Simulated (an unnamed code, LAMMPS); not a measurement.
# Site preference of a vacancy of Se in amorphous Hg33S25Se8 (66 atoms), part 2 of 3

Aim: make a vacancy of Se at several sites of amorphous Hg33S25Se8 (66 atoms), relax each, and compare their energies.

unnamed code; Kohn-Sham DFT, RPBE, PAW (set soft_1), plane waves.

The cell: 33 Hg, 25 S and 8 Se. The quench rate of 1000 K/ps is orders of magnitude faster than experiment. The network of bonds at the start is that of the classical potential that made the cell. Sampling is at Γ alone, for a cell whose shortest periodic width is 12 Å. No spin–orbit coupling is included.

So far. Step 2 (Single point at the start): The r.m.s. force at the start is 0.41 eV/Å. Step 3 (Relaxation): The relaxation converged after 62 steps, 18.7 eV below its start, with a largest force component of 0.049 eV/Å.

## (4) Single point at the relaxed geometry

The electronic structure is read at the final geometry, in a run of its own.

input.yaml

```yaml
crystal:
  lattice:
    - [12.034, 0.0, 0.0]
    - [0.0, 12.034, 0.0]
    - [0.0, 0.0, 12.034]
  atoms:
    - { symbol: Hg, position: [0.52802, 0.88357, 0.87901] }
    - { symbol: Hg, position: [0.10433, 0.85745, 0.0942] }
    - { symbol: Hg, position: [0.29429, 0.1842, 0.29115] }
    - { symbol: Hg, position: [0.03796, 0.70269, 0.35365] }
    - { symbol: Hg, position: [0.57798, 0.11128, 0.45825] }
    - { symbol: Hg, position: [0.70445, 0.66457, 0.71999] }
    [... 54 atom lines left out ...]
    - { symbol: Se, position: [0.59214, 0.91742, 0.67249] }
    - { symbol: Se, position: [0.62374, 0.23299, 0.62754] }
    - { symbol: Se, position: [0.0081, 0.07775, 0.02899] }
    - { symbol: Se, position: [0.85903, 0.18468, 0.39786] }
    - { symbol: Se, position: [0.7075, 0.60506, 0.37541] }
    - { symbol: Se, position: [0.12322, 0.2807, 0.69863] }
kpoints:
  mp_grid: { grid: [1, 1, 1] }
hamiltonian:
  xc: rpbe
  pseudopotentials: { kind: paw, paw: { folder: soft_1 } }
scf:
  occupations: { method: gaussian, width: 0.025 }
output:
  forces: true
  stress: true
  populations: intrinsic
  dos:
    method: { smearing: { sigma: 0.15 } }
    de: 0.1
    projected: { site_lists: { Hg: [Hg], S: [S], Se: [Se] } }
  eigenvalues: true
  write_density: true
  write_potential: true
  volumetric_format: npy
  elf: true
```

Launch:

```bash
> dft run input.yaml --threads 8 --pin off --max-ram 15872MiB --backend cpu --events-out ev --progress --plain --runs-dir out
```

Numbers of over 12 decimals in the logs are rounded to 6 here.

The program printed:

```text
[...]
Crystal: 66 atoms, lattice volume = 1742.730 Å³
Basis set: ecut = 420 eV, 34049 PW (Γ), exchange–correlation on 162×162×162 points (8 copies of the dense FFT grid, shifted against one another)
Bands: 563, of which v1, the nominal top of the filled ones, is band 469 counted from 1 (468 counted from 0)
Symmetry: 1 space group operations
[...]
k-points: 1
[...]
SCF iter   1: F=—  HF=-522846.212756 eV  |F-HF|=—  |Δ(HF+E_count)|=         —  Δρ=3.27e-2  dr2=4.61e1  ethr=3.10e-3  ⟨swp⟩=6.0  Hψ=2227  notcnv=0  defer=25
[...]
SCF iter  13: F=-522837.753803 eV  HF=-522837.753803 eV  |F-HF|=3.11e-8  |Δ(HF+E_count)|=   1.71e-7  Δρ=8.91e-7  dr2=2.90e-8  ethr=1.07e-11  ⟨swp⟩=19.0  Hψ=5064  notcnv=0
SCF 1 converged in 13 iterations: F = -522837.753803 eV  dr2 = 2.90e-8
[...]
SCF converged after 13 iterations
Free energy (F): -522837.753803 eV
[...]
Internal energy: -522837.753803 eV  (E = F + TS)
E sigma→0 (E₀):  -522837.753803 eV
Fermi energy:    8.662630 eV
[...]
--- Forces (eV/Å), atoms counted from 1 ---
  atom   1  Hg    -0.00859767    -0.00265793     0.00638803
  atom   2  Hg     0.01458508     0.00988001    -0.01313941
  atom   3  Hg     0.03755626    -0.02602752    -0.01673431
  atom   4  Hg     0.00906602     0.00403646    -0.01057980
  atom   5  Hg     0.01701244     0.00202952     0.00170653
  atom   6  Hg     0.01560718     0.02664651    -0.00885901
  atom   7  Hg     0.01283348     0.02969905     0.02299615
  atom   8  Hg    -0.00842719     0.00939643    -0.02143160
  atom   9  Hg     0.00551322    -0.01379688     0.00031779
  atom  10  Hg     0.01273819    -0.00265414    -0.00404407
  atom  11  Hg     0.00116968     0.03108691    -0.00060562
  atom  12  Hg     0.00242554    -0.01272423    -0.01585033
  atom  13  Hg     0.00737112     0.00580613     0.00994924
  atom  14  Hg    -0.00632217     0.00501428     0.01222683
[...]
atom  65  Se    -0.02342285     0.03980564     0.00931333
  atom  66  Se    -0.02238975    -0.01573821    -0.02319048
  max |Σ_I F_I| component: 1.93e-5 eV/Å
--- Stress (GPa, compression-positive) ---
        3.989163       0.166971       0.048220
        0.166971       4.235230       0.085029
        0.048220       0.085029       3.214308
  P = ⅓ Tr σ = 3.8129 GPa (38.129 kbar)
--- Band table (eV) ---
[...]
--- intrinsic populations: 66 sites ---
  site symbol       q [e]
     0     Hg     19.4373
     1     Hg     19.0468
     2     Hg     19.0384
[...]
65     Se     16.9118
  spilling = -0.000000 (of n_electrons = 938.000000)
```

It took 38 s on 8 threads of Intel Xeon Platinum 8175M at 2.50GHz (Skylake/Cascade Lake), shared host; peak memory 2.8 GiB.

Numbers from this run:

```
free energy                                      : -522837.7538 eV
free energy per atom                             : -7921.7841 eV/atom
SCF cycles                                       : 13
pressure                                         : 3.813 GPa
r.m.s. force component                           : 0.01819 eV/Å
longest force                                    : 0.06203 eV/Å
Fermi energy                                     : 8.663 eV
gap (highest filled to lowest empty level) : 0.4949 eV
```

Intrinsic-atomic-orbital charges by element:

```tsv
element	coordination	atoms	mean charge (e)	spread	least	most
Hg	all	33	0.808	0.214	0.131	1.01
S	all	25	-0.759	0.259	-1.13	-0.416
Se	all	8	-0.962	0.0672	-1.07	-0.855
```

Density of states as counts of states in windows of 1 eV (from the Fermi level), total and the larger projections:

```tsv
from (eV)	to (eV)	total	Hg d	S p	Hg s	Se p	S s
-14	-13	24.0	1.8	0.2	2.2	0.1	10.8
-13	-12	18.0	1.2	0.2	0.9	0.1	10.6
-12	-11	10.9	0.7	1.2	0.4	0.0	8.4
-11	-10	1.1	0.1	0.2	0.0	0.0	0.9
-10	-9	0.0	0.0	0.0	0.0	0.0	0.0
-9	-8	8.6	6.5	1.1	0.4	0.3	0.1
-8	-7	139.4	122.8	9.2	2.6	2.9	1.2
-7	-6	172.3	163.4	3.7	1.9	1.3	1.3
-6	-5	35.6	16.1	8.1	8.2	1.9	0.7
-5	-4	35.4	5.5	14.4	9.9	3.5	1.4
-4	-3	34.0	3.0	18.3	5.7	5.1	0.8
-3	-2	40.6	2.7	22.6	3.5	9.6	0.5
-2	-1	44.7	2.6	26.3	2.5	10.8	0.4
-1	0	17.4	0.8	10.5	2.1	2.9	0.1
0	1	7.7	0.3	2.1	2.8	1.4	0.2
1	2	33.8	0.9	10.1	11.4	4.0	1.0
2	3	29.2	0.5	10.3	6.5	1.8	0.7
3	4	27.1	0.2	3.2	1.7	0.6	0.2
4	5	32.2	0.1	1.6	0.8	0.4	0.1
```

Between -26 and -14 eV lie 12 more states.

The stored curve holds about 594 of the 938 electrons; the rest, give or take the few that broadening carries across the Fermi level, lie in deeper levels below its range.

The levels nearest the highest filled one (over half full), pooled over k-points and spins:

```tsv
level less the highest filled one (eV)	occupation
-0.512	2
-0.453	2
-0.341	2
-0.281	2
-0.115	2
0	2
0.495	0
0.912	0
1.18	0
1.25	0
1.33	0
1.48	0
```

Valence density in the bc plane at fractional x = 0.412, with atoms of Hg and S and Se within 0.2 Å of it. It is the smooth field of the valence electrons, not physical close to the nuclei.

Values in e/Å³, 13 rows by 16 columns, each cell a mean:
```
 0  0  0  0  0  0  0  0  0  0  0  0  0  0  0  0
 0  1  1  0  0  1  1  0  0  2  5  1  0  0  0  0
 0  1  1  0  0  1  1  0  0  4  9  2  0  0  0  0
 0  0  0  0  0  0  0  0  0  0  0  0  0  0  0  0
 0  0  0  0  0  0  1  0  0  0  0  0  1  5  3  0
 0  0  0  0  0  0  0  0  0  0  0  0  1  8  5  0
 0  1  0  0  0  0  1  0  0  0  0  0  0  0  0  0
 1  1  0  0  0  1  1  1  0  0  0  0  0  0  0  0
 0  0  0  0  0  0  1  0  1  0  0  0  0  1  0  0
 0  0  0  0  0  0  0  0  0  0  0  0  1  1  0  0
 0  1  1  0  0  0  0  0  0  0  0  0  0  1  0  0
 0  4 20  1  1  6  2  0  0  0  0  0  1  5  3  0
 0  0  1  0  2  9  4  0  0  0  0  0  0  2  1  0
```
Columns run along b (12.0 Å), rows up along c (12.0 Å). Atoms in or near the plane, at fractional coordinates: Hg at (0.64, 0.83), Hg at (0.35, 0.06), Hg at (0.86, 0.60), S at (0.38, 0.41), Se at (0.14, 0.11).

Electrostatic potential energy in the bc plane at fractional x = 0.412, with atoms of Hg and S and Se within 0.2 Å of it. With pseudopotentials it is smooth inside the atoms' cores, unlike the true potential.

Ten even steps from '0' (-33 eV) to '9' (13 eV), each cell a mean:
```
9999999999866799999999999999999999
9999889999999999999988889999999999
9987557899987679999742248999999999
9985335899851027998400005899999999
9987557899850017998500005899999999
9998889999986568999743358999999999
9999999999999889999988899999999999
9999999999998778999999999998656899
9999999999987557899999999973001489
9999999999987667999999999961000279
9999999999999889999999999973001489
9877899999999999999999999998667899
8523699999974468999999999999999999
8523799999720006899999999999999999
9877899999720016887889999999999999
9999999999975468866789999998889999
9999999999999999877789999963248999
9999999999999999999999999851037999
9999999999999999999999999986578999
9986667899999999999999999998888999
9866885688755689888999999986324799
9866995686100158888999999972001589
9986556884000048999999999974102689
9999889996200268999999999997667899
```
Columns run along b (12.0 Å; values clipped at the 3rd and 97th percentile), rows up along c (12.0 Å). Atoms in or near the plane, at fractional coordinates: Hg at (0.64, 0.83), Hg at (0.35, 0.06), Hg at (0.86, 0.60), S at (0.38, 0.41), Se at (0.14, 0.11).

Filled and empty levels are parted by 0.495 eV (at Γ alone); a semilocal functional tends to put such gaps too low. In a disordered cell it changes from sample to sample, and tail or defect levels can set it. Mean intrinsic-atomic-orbital charges: Hg +0.81, S -0.76, Se -0.96 e. The largest share in the top eV of filled states is S p (63 % of the projected weight), and in the lowest eV of empty states Hg s (41 % of the projected weight).

## (5) Vacancy of Se, site Se61

The site has 2 bonded neighbours (Hg2) at 2.57 Å on average, by cutoffs that count no bonds between two metal atoms or like ions. The change is made in the relaxed cell and the atoms are relaxed again.

input.yaml, the sections that differ from step 4:

```yaml
crystal:
  lattice:
    - [12.034, 0.0, 0.0]
    - [0.0, 12.034, 0.0]
    - [0.0, 0.0, 12.034]
  atoms:
    [... atom lines 1 to 57 left out ...]
    - { symbol: S, position: [0.14771, 0.31744, 0.21671] }
    - { symbol: Se, position: [0.41381, 0.13618, 0.11198] }
    - { symbol: Se, position: [0.64335, 0.97934, 0.30115] }
    - { symbol: Se, position: [0.62374, 0.23299, 0.62754] }
    - { symbol: Se, position: [0.0081, 0.07775, 0.02899] }
    - { symbol: Se, position: [0.85903, 0.18468, 0.39786] }
    - { symbol: Se, position: [0.7075, 0.60506, 0.37541] }
    [... atom lines 65 to 65 left out ...]
output:
  forces: true
  eigenvalues: true
relax:
  f_tol: 0.05
  max_steps: 90
# kpoints, hamiltonian, scf: as in step 4
```

The program printed:

```text
[...]
Crystal: 65 atoms, lattice volume = 1742.730 Å³
Basis set: ecut = 420 eV, 34049 PW (Γ), exchange–correlation on 162×162×162 points (8 copies of the dense FFT grid, shifted against one another)
Bands: 554, of which v1, the nominal top of the filled ones, is band 461 counted from 1 (460 counted from 0)
Symmetry: 1 space group operations
[...]
k-points: 1
[...]
SCF iter   1: F=—  HF=-517371.281872 eV  |F-HF|=—  |Δ(HF+E_count)|=         —  Δρ=3.28e-2  dr2=6.32e1  ethr=3.10e-3  ⟨swp⟩=6.0  Hψ=2195  notcnv=0  defer=28
[...]
SCF iter  10: F=-517361.409432 eV  HF=-517361.409425 eV  |F-HF|=7.54e-6  |Δ(HF+E_count)|=   5.44e-5  Δρ=1.52e-5  dr2=1.22e-5  ethr=6.78e-9  ⟨swp⟩=14.0  Hψ=3217  notcnv=0
SCF 1 converged in 10 iterations: F = -517361.409432 eV  dr2 = 1.22e-5
[...]
relax step   1: F+E_penalty+E_count = -517361.40943222 eV  Δ(F+E_penalty+E_count) = +0.000e0 eV  max|allowed force component| = 1.540e0 eV/Å  Δτ_max = 0.0000 Å  (10 SCF iters, dr2 threshold 6.25e-5 eV, accepted)
[...]
relax step   2: F+E_penalty+E_count = -517361.88275765 eV  Δ(F+E_penalty+E_count) = -4.733e-1 eV  max|allowed force component| = 6.610e-1 eV/Å  Δτ_max = 0.1945 Å  (6 SCF iters, dr2 threshold 1.00e-4 eV, accepted)
[...]
relax step   3: F+E_penalty+E_count = -517362.14112296 eV  Δ(F+E_penalty+E_count) = -2.584e-1 eV  max|allowed force component| = 1.833e-1 eV/Å  Δτ_max = 0.1948 Å  (7 SCF iters, dr2 threshold 2.73e-5 eV, accepted)
relax step   4: F+E_penalty+E_count = -517362.24835819 eV  Δ(F+E_penalty+E_count) = -1.072e-1 eV  max|allowed force component| = 6.538e-1 eV/Å  Δτ_max = 0.1944 Å  (9 SCF iters, dr2 threshold 2.58e-6 eV, accepted)
relax step   5: F+E_penalty+E_count = -517362.35838873 eV  Δ(F+E_penalty+E_count) = -1.100e-1 eV  max|allowed force component| = 3.621e-1 eV/Å  Δτ_max = 0.1356 Å  (7 SCF iters, dr2 threshold 3.29e-5 eV, accepted)
relax step   6: F+E_penalty+E_count = -517362.45049263 eV  Δ(F+E_penalty+E_count) = -9.210e-2 eV  max|allowed force component| = 8.045e-1 eV/Å  Δτ_max = 0.1954 Å  (7 SCF iters, dr2 threshold 4.02e-5 eV, accepted)
relax step   7: F+E_penalty+E_count = -517362.58265749 eV  Δ(F+E_penalty+E_count) = -1.322e-1 eV  max|allowed force component| = 3.120e-1 eV/Å  Δτ_max = 0.1109 Å  (6 SCF iters, dr2 threshold 1.00e-4 eV, accepted)
relax step   8: F+E_penalty+E_count = -517362.67428895 eV  Δ(F+E_penalty+E_count) = -9.163e-2 eV  max|allowed force component| = 1.683e-1 eV/Å  Δτ_max = 0.2000 Å  (7 SCF iters, dr2 threshold 1.46e-5 eV, accepted)
relax step   9: F+E_penalty+E_count = -517362.72957790 eV  Δ(F+E_penalty+E_count) = -5.529e-2 eV  max|allowed force component| = 1.412e-1 eV/Å  Δτ_max = 0.1007 Å  (7 SCF iters, dr2 threshold 4.26e-6 eV, accepted)
relax step  10: F+E_penalty+E_count = -517362.77185520 eV  Δ(F+E_penalty+E_count) = -4.228e-2 eV  max|allowed force component| = 9.252e-2 eV/Å  Δτ_max = 0.2000 Å  (8 SCF iters, dr2 threshold 5.80e-6 eV, accepted)
relax step  11: F+E_penalty+E_count = -517362.80291432 eV  Δ(F+E_penalty+E_count) = -3.106e-2 eV  max|allowed force component| = 8.503e-2 eV/Å  Δτ_max = 0.0698 Å  (7 SCF iters, dr2 threshold 3.68e-6 eV, accepted)
relax step  12: F+E_penalty+E_count = -517362.82302639 eV  Δ(F+E_penalty+E_count) = -2.011e-2 eV  max|allowed force component| = 8.919e-2 eV/Å  Δτ_max = 0.0717 Å  (7 SCF iters, dr2 threshold 3.10e-6 eV, accepted)
relax step  13: F+E_penalty+E_count = -517362.84677090 eV  Δ(F+E_penalty+E_count) = -2.374e-2 eV  max|allowed force component| = 9.518e-2 eV/Å  Δτ_max = 0.1727 Å  (7 SCF iters, dr2 threshold 6.72e-6 eV, accepted)
relax step  14: F+E_penalty+E_count = -517362.86900531 eV  Δ(F+E_penalty+E_count) = -2.223e-2 eV  max|allowed force component| = 1.231e-1 eV/Å  Δτ_max = 0.1561 Å  (7 SCF iters, dr2 threshold 9.06e-6 eV, accepted)
relax step  15: F+E_penalty+E_count = -517362.90789488 eV  Δ(F+E_penalty+E_count) = -3.889e-2 eV  max|allowed force component| = 1.274e-1 eV/Å  Δτ_max = 0.1980 Å  (6 SCF iters, dr2 threshold 1.52e-5 eV, accepted)
relax step  16: F+E_penalty+E_count = -517362.96103485 eV  Δ(F+E_penalty+E_count) = -5.314e-2 eV  max|allowed force component| = 1.427e-1 eV/Å  Δτ_max = 0.1943 Å  (7 SCF iters, dr2 threshold 1.62e-5 eV, accepted)
relax step  17: F+E_penalty+E_count = -517363.00681988 eV  Δ(F+E_penalty+E_count) = -4.579e-2 eV  max|allowed force component| = 2.330e-1 eV/Å  Δτ_max = 0.1952 Å  (6 SCF iters, dr2 threshold 2.04e-5 eV, accepted)
relax step  18: F+E_penalty+E_count = -517363.05624034 eV  Δ(F+E_penalty+E_count) = -4.942e-2 eV  max|allowed force component| = 1.867e-1 eV/Å  Δτ_max = 0.1723 Å  (6 SCF iters, dr2 threshold 5.43e-5 eV, accepted)
relax step  19: F+E_penalty+E_count = -517363.11145333 eV  Δ(F+E_penalty+E_count) = -5.521e-2 eV  max|allowed force component| = 2.098e-1 eV/Å  Δτ_max = 0.1903 Å  (6 SCF iters, dr2 threshold 2.24e-5 eV, accepted)
relax step  20: F+E_penalty+E_count = -517363.16311564 eV  Δ(F+E_penalty+E_count) = -5.166e-2 eV  max|allowed force component| = 2.094e-1 eV/Å  Δτ_max = 0.1929 Å  (6 SCF iters, dr2 threshold 2.83e-5 eV, accepted)
relax step  21: F+E_penalty+E_count = -517363.21718097 eV  Δ(F+E_penalty+E_count) = -5.407e-2 eV  max|allowed force component| = 2.219e-1 eV/Å  Δτ_max = 0.1966 Å  (6 SCF iters, dr2 threshold 4.37e-5 eV, accepted)
relax step  22: F+E_penalty+E_count = -517363.28586157 eV  Δ(F+E_penalty+E_count) = -6.868e-2 eV  max|allowed force component| = 3.282e-1 eV/Å  Δτ_max = 0.1903 Å  (5 SCF iters, dr2 threshold 4.90e-5 eV, accepted)
relax step  23: F+E_penalty+E_count = -517363.37292404 eV  Δ(F+E_penalty+E_count) = -8.706e-2 eV  max|allowed force component| = 3.648e-1 eV/Å  Δτ_max = 0.1944 Å  (5 SCF iters, dr2 threshold 1.00e-4 eV, accepted)
relax step  24: F+E_penalty+E_count = -517363.46548605 eV  Δ(F+E_penalty+E_count) = -9.256e-2 eV  max|allowed force component| = 3.269e-1 eV/Å  Δτ_max = 0.1948 Å  (5 SCF iters, dr2 threshold 1.00e-4 eV, accepted)
relax step  25: F+E_penalty+E_count = -517363.55270821 eV  Δ(F+E_penalty+E_count) = -8.722e-2 eV  max|allowed force component| = 2.335e-1 eV/Å  Δτ_max = 0.1982 Å  (5 SCF iters, dr2 threshold 8.58e-5 eV, accepted)
relax step  26: F+E_penalty+E_count = -517363.63553515 eV  Δ(F+E_penalty+E_count) = -8.283e-2 eV  max|allowed force component| = 1.465e-1 eV/Å  Δτ_max = 0.2000 Å  (6 SCF iters, dr2 threshold 2.78e-5 eV, accepted)
relax step  27: F+E_penalty+E_count = -517363.67788688 eV  Δ(F+E_penalty+E_count) = -4.235e-2 eV  max|allowed force component| = 1.440e-1 eV/Å  Δτ_max = 0.1920 Å  (6 SCF iters, dr2 threshold 8.44e-6 eV, accepted)
relax step  28: F+E_penalty+E_count = -517363.69368566 eV  Δ(F+E_penalty+E_count) = -1.580e-2 eV  max|allowed force component| = 7.762e-2 eV/Å  Δτ_max = 0.1744 Å  (7 SCF iters, dr2 threshold 8.16e-6 eV, accepted)
relax step  29: F+E_penalty+E_count = -517363.70493692 eV  Δ(F+E_penalty+E_count) = -1.125e-2 eV  max|allowed force component| = 6.879e-2 eV/Å  Δτ_max = 0.0423 Å  (8 SCF iters, accepted)
relax step  30: F+E_penalty+E_count = -517363.67161519 eV  Δ(F+E_penalty+E_count) = +3.332e-2 eV  max|allowed force component| = 1.393e-1 eV/Å  Δτ_max = 0.2000 Å  (10 SCF iters, rejected (line search))
[...]
relax step  31: F+E_penalty+E_count = -517363.71806014 eV  Δ(F+E_penalty+E_count) = -1.312e-2 eV  max|allowed force component| = 3.384e-2 eV/Å  Δτ_max = 0.0978 Å  (9 SCF iters, accepted)
SCF converged after 9 iterations
Free energy (F): -517363.718060 eV
[...]
Internal energy: -517363.718060 eV  (E = F + TS)
E sigma→0 (E₀):  -517363.718060 eV
Fermi energy:    8.742893 eV
[...]
--- Forces (eV/Å), atoms counted from 1 ---
  atom   1  Hg     0.00067748    -0.00808464    -0.00660224
  atom   2  Hg     0.00643609     0.00553866    -0.00081852
  atom   3  Hg    -0.01297892     0.00795515    -0.00286844
  atom   4  Hg     0.00880144     0.00793963     0.00632560
  atom   5  Hg    -0.00499114    -0.00420329     0.01563636
  atom   6  Hg    -0.01632052    -0.00265481    -0.01528776
  atom   7  Hg    -0.02489838    -0.01208678    -0.02938542
  atom   8  Hg     0.00724409    -0.00191343    -0.01182786
  atom   9  Hg    -0.01113610    -0.02078486    -0.00346728
  atom  10  Hg     0.00146970    -0.00015265     0.00289188
  atom  11  Hg    -0.00069112    -0.00463146     0.00221223
  atom  12  Hg    -0.00715987    -0.00544155     0.00125206
  atom  13  Hg    -0.00771762    -0.00900897     0.01274947
  atom  14  Hg    -0.00327215    -0.00691981    -0.00982412
[...]
atom  64  Se     0.00903321    -0.02272907    -0.00881090
  atom  65  Se     0.03383918     0.00584997     0.02491351
  max |Σ_I F_I| component: 5.59e-5 eV/Å
--- Band table (eV) ---
[...]
--- Relaxed structure (31 steps of the walk, 30 accepted, 0 SCFs on fresh bases) ---
  F+E_penalty+E_count = -517363.71806014 eV   max|allowed force component| = 3.384e-2 eV/Å
  atoms:
    - { symbol: Hg, position: [0.504249, 0.881358, 0.865349] }
    - { symbol: Hg, position: [0.136540, 0.858605, 0.126553] }
    - { symbol: Hg, position: [0.253172, 0.185904, 0.284272] }
    - { symbol: Hg, position: [0.077511, 0.726353, 0.395364] }
[...]
- { symbol: Se, position: [0.083739, 0.281254, 0.685203] }
```

Run time: 9.2 min. Hardware: 8 threads; peak memory 2.9 GiB.

The relaxation converged after 31 steps, 2.31 eV below its start, with a largest force component of 0.034 eV/Å.

The surroundings of the place of the removed atom, after relaxation: 10 atoms, nearest first, with positions taken from that point. Atoms keep their numbers of the cell before the removal, where the removed atom was number 61.

```tsv
atom	x	y	z	distance (Å)	bonds
Hg26	-0.35	-0.21	-0.32	0.52	0
Hg1	-1.06	-0.43	2.32	2.59	0
S51	2.78	0.88	0.69	3.00	2
Hg31	-0.44	-1.72	-2.64	3.18	2
Hg5	0.18	2.13	-2.65	3.41	2
Se62	0.19	3.38	-0.43	3.42	3
Hg6	1.24	-3.24	0.38	3.49	1
Hg15	3.00	-1.30	-1.87	3.77	0
Hg33	-1.57	2.65	2.21	3.79	2
S36	-1.06	-3.84	-0.67	4.03	3
```

The column of bonds counts only the pairs Hg-S within 2.77 Å, Hg-Se within 2.95 Å, S-S within 2.37 Å; other neighbours, such as metal atoms beside each other in a compound, aren't counted, and periodic images can show an atom twice.

The largest move is 2.56 Å, by Hg27.

## (6) Vacancy of Se, site Se60

The site has 4 bonded neighbours (Hg4) at 2.79 Å on average. 

Input and log are left out; they have the form of those shown for this kind of step.

Wall time 11 min (8 threads of Intel Xeon Platinum 8175M at 2.50GHz (Skylake/Cascade Lake), shared host); peak memory 2.9 GiB.

The relaxation converged after 37 steps, 2.14 eV below its start, with a largest force component of 0.030 eV/Å.

The surroundings of the place of the removed atom, after relaxation: 12 atoms, nearest first, with positions taken from that point. Atoms keep their numbers of the cell before the removal, where the removed atom was number 60.

```tsv
atom	x	y	z	distance (Å)	bonds
Hg31	0.02	-1.21	0.76	1.42	1
Hg5	-1.15	1.01	1.68	2.27	2
Hg12	0.01	1.39	-2.04	2.47	2
Hg24	2.13	-0.26	-1.74	2.76	2
Hg11	2.66	-0.65	1.83	3.29	0
Hg13	-2.37	-1.57	-2.31	3.66	1
Se64	2.70	2.40	1.10	3.77	2
Se65	0.10	-3.79	0.21	3.79	3
Se59	-2.62	1.93	-1.97	3.80	3
S38	-3.84	-1.77	-0.34	4.24	2
Hg30	1.45	-3.52	-2.04	4.32	4
S41	-3.87	0.81	1.78	4.33	4
```

The column of bonds counts only the pairs Hg-S within 2.98 Å, Hg-Se within 2.95 Å, S-S within 2.37 Å; other neighbours, such as metal atoms beside each other in a compound, aren't counted, and periodic images can show an atom twice.

The largest move is 1.73 Å, by Hg6.

(Part 2 of 3 ends here.)

[Logs are printed without paths, hosts, clocks, repeated set-up lines and the standing remarks that a program may print on its own settings, such as how far it seeks lower states.]

[Hosts, paths, dates, database ids (printed as entryN), source tags and the programs' standing remarks are cut or masked in the printed files.]
